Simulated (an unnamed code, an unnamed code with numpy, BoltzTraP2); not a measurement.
# Strain and the band edges of SrCaTe2 (invented, alpha-NaFeO2 type), part 2 of 2

What does a small strain do to the gap and valleys of SrCaTe2 (invented, alpha-NaFeO2 type)? The cell was relaxed beforehand at this level; its volume lies 10.2 % under that of the starting entry.

unnamed code; DFT LDA, scalar-relativistic, plane waves, PAW.

So far. Step 5 (Strained cell: uniform, -0.5 %): The pressure is 0.66 GPa.

### Step 8. Strained cell: along z, +0.5 %

A stretch along z gives the potentials and stresses for that axis.

The cell differs from the one that the last finished run ended in (a 7.799 → 7.837 Å, b 7.799 → 7.837 Å, c 7.802 → 7.837 Å).

The input, input.yaml:

```yaml
crystal:
  lattice:
    - [2.2505731257, 1.299368839, 7.3930932921]
    - [-2.2505731257, 1.299368839, 7.3930932921]
    - [0.0, -2.5987381608, 7.3930932064]
  atoms:
    - { symbol: Ca, position: [1.0, 0.0, 0.0] }
    - { symbol: Sr, position: [0.5, 0.5, 0.5] }
    - { symbol: Te, position: [0.2544799697, 0.2544799697, 0.2544799697] }
    - { symbol: Te, position: [0.7455200303, 0.7455200303, 0.7455200303] }
kpoints:
  mp_grid: { grid: [6, 6, 6] }
hamiltonian:
  xc: lda
scf:
  occupations: { method: gaussian, width: 0.01 }
  n_extra_bands: 7
output:
  forces: true
  stress: true
  eigenvalues: true
  eigenstates:
    kpoints: [[0.0, 0.5, 0.5], [0.5, 0.0, 0.5], [0.5, 0.5, 0.0], [0.0, 0.0, 0.0]]
  write_potential: true
  volumetric_format: npy
relax:
  adjacent_minimum: "off"
  f_tol: 0.002
  max_steps: 30
```

Run with:

```bash
$ dft run input.yaml --threads 2 --pin off --max-ram 5120MiB --backend cpu --events-out ev --progress --plain --runs-dir out
```

Numbers of over 12 decimals in the logs are rounded to 6 here.

Output:

```text
[...]
Crystal: 4 atoms, lattice volume = 129.719 Å³
Basis set: ecut = 420 eV, 2503 PW (Γ), FFT grids on a1−a2, a2, −a2+a3
Bands: 33, of which v1, the nominal top of the filled ones, is band 26 counted from 1 (25 counted from 0)
Symmetry: 12 space group operations
[...]
k-points: 32 of 216
[...]
--- Relaxed structure (2 steps of the walk, 2 accepted, 0 SCFs on fresh bases) ---
  F+E_penalty+E_count = -18878.29303084 eV   max|allowed force component| = 1.898e-3 eV/Å
  atoms:
    - { symbol: Ca, position: [1.0, 0.0, 5.551115123125783e-17] }
    - { symbol: Sr, position: [0.5, 0.5, 0.500000] }
    - { symbol: Te, position: [0.2544799697, 0.2544799697, 0.2544799697] }
    - { symbol: Te, position: [0.745520, 0.745520, 0.745520] }
[key lines of the parts left out:]
SCF converged after 3 iterations
Free energy (F): -18878.293031 eV
Fermi energy:    8.061805 eV
P = ⅓ Tr σ = -0.1949 GPa (-1.949 kbar)
```

Wall time 7 s (2 threads of Arm Neoverse V2, shared host); peak memory 0.43 GiB.

From the run's Fermi level; bands 1 to 26 are filled. Levels at the listed points:

```
 k1   k2   k3  band 24 (eV)  band 25 (eV)  band 26 (eV)  band 27 (eV)  band 28 (eV)  band 29 (eV)
  0  0.5  0.5        -1.943        -1.653         -1.64        0.6649         2.965         3.077
0.5    0  0.5        -1.943        -1.653         -1.64        0.6649         2.965         3.077
0.5  0.5    0        -1.943        -1.653         -1.64        0.6649         2.965         3.077
  0    0    0        -0.672       -0.6649       -0.6649         2.227         2.289         2.289
```

### Step 9. Strained cell: along z, -0.5 %

The same strain reversed: the difference of the two runs gives the linear term.

The cell differs from the one that the last finished run ended in (a 7.837 → 7.767 Å, b 7.837 → 7.767 Å, c 7.837 → 7.767 Å, α 33.4 → 33.7°, β 33.4 → 33.7°, γ 33.4 → 33.7°).

Changes to input.yaml since step 8:

```diff
@@ -2,5 +2,5 @@
   lattice:
-    - [2.2505731257, 1.299368839, 7.3930932921]
-    - [-2.2505731257, 1.299368839, 7.3930932921]
-    - [0.0, -2.5987381608, 7.3930932064]
+    - [2.2505731257, 1.299368839, 7.3195301748]
+    - [-2.2505731257, 1.299368839, 7.3195301748]
+    - [0.0, -2.5987381608, 7.31953009]
   atoms:
```

Output:

```text
[...]
Crystal: 4 atoms, lattice volume = 128.428 Å³
Basis set: ecut = 420 eV, 2491 PW (Γ), FFT grids on a1−a2, a2, −a2+a3
Bands: 33, of which v1, the nominal top of the filled ones, is band 26 counted from 1 (25 counted from 0)
Symmetry: 12 space group operations
[...]
k-points: 32 of 216
[...]
--- Relaxed structure (3 steps of the walk, 3 accepted, 0 SCFs on fresh bases) ---
  F+E_penalty+E_count = -18878.29301071 eV   max|allowed force component| = 5.596e-5 eV/Å
  atoms:
    - { symbol: Ca, position: [1.000000, -5.551115123125783e-17, -5.551115123125783e-17] }
    - { symbol: Sr, position: [0.500000, 0.500000, 0.500000] }
    - { symbol: Te, position: [0.254497, 0.254497, 0.254497] }
    - { symbol: Te, position: [0.745503, 0.745503, 0.745503] }
[key lines of the parts left out:]
SCF converged after 3 iterations
Free energy (F): -18878.293011 eV
Fermi energy:    8.184553 eV
P = ⅓ Tr σ = 0.2253 GPa (2.253 kbar)
```

Elapsed: 10 s, on 2 threads; peak memory 0.43 GiB.

From the run's Fermi level; bands 1 to 26 are filled. Levels at the listed points:

```csv
k1,k2,k3,band 24 (eV),band 25 (eV),band 26 (eV),band 27 (eV),band 28 (eV),band 29 (eV)
0,0.5,0.5,-1.965,-1.69,-1.624,0.6351,2.99,3.097
0.5,0,0.5,-1.965,-1.69,-1.624,0.6351,2.99,3.097
0.5,0.5,0,-1.965,-1.69,-1.624,0.6351,2.99,3.097
0,0,0,-0.6844,-0.6844,-0.635,2.252,2.252,2.276
```

### Step 10. Deformation potentials

Levels of different cells share no zero. Differences between bands need none; single edges are taken against a deep semicore band.

This step: DFT LDA, scalar-relativistic, plane waves, PAW (unnamed code with numpy post-processing).

Numbers from this step:

```
modulus for uniform scaling (Voigt)     : 41.9 GPa
conduction volume potential             : 5.6 eV, from the deepest semicore band
valence volume potential                : 2.531 eV, from the deepest semicore band
longitudinal constants                  : 73.7, 73.7, 65.7 GPa, along x, y and z of the run's Cartesian frame, ions relaxed
bulk modulus                            : 41.9 GPa
volume deformation potential of the gap : 3.069 eV, dE_gap/dlnV
pressure coefficient of the gap         : -73.2 meV/GPa
```

Central differences at +-0.005; hydro per unit volume strain; mean over a degenerate set; potential at the nuclei: smooth potential under a Gaussian of 0.2 Å, mean over atoms; neither reference gives absolute potentials; axial rows are left out, since a level close to the edge can cross it under strain. Deformation, by row:

| strain | band | point | kx (Å⁻¹) | ky (Å⁻¹) | kz (Å⁻¹) | dE/d(strain), from the electrostatic potential at the nuclei (eV) | the same from the deepest semicore band (eV) | lowest branch less the mean (eV) | highest branch less the mean (eV) |
| --- | --- | --- | --- | --- | --- | --- | --- | --- | --- |
| hydro | conduction | F | 0.698 | 0.403 | -0.285 | - | 5.6 | - | - |
| hydro | valence | Γ | 0 | 0 | 0 | - | 2.531 | - | - |

One per cent more volume, by uniform scaling, moves the gap of 1.30 eV by +31 meV.

### Step 11. Summary of results

```
modulus for uniform scaling (Voigt)     : 41.9 GPa
conduction volume potential             : 5.6 eV, from the deepest semicore band
valence volume potential                : 2.531 eV, from the deepest semicore band
longitudinal constants                  : 73.7, 73.7, 65.7 GPa, along x, y and z of the run's Cartesian frame, ions relaxed
bulk modulus                            : 41.9 GPa
volume deformation potential of the gap : 3.069 eV, dE_gap/dlnV
pressure coefficient of the gap         : -73.2 meV/GPa
```

In words: The gap changes by 3.07 eV per unit of uniform volume strain, and by -73 meV per GPa of hydrostatic pressure. Uniform shrinking of the cell narrows the gap. Differences between bands need no reference. Shifts of a single edge depend on the reference, and the one used here is not absolute. Spin–orbit coupling is left out, which can shift and split bands of the heavier elements. The structure was built on a prototype and is not known to exist; its stability against other structures was not tested.

[Launcher and loader lines and one remark on files are left out of these logs.]

[Logs are printed without paths, hosts, clocks, repeated set-up lines and the standing remarks that a program may print on its own settings, such as how far it seeks lower states.]

[Hosts, paths, dates, database ids (printed as entryN), source tags and the programs' standing remarks are cut or masked in the printed files.]
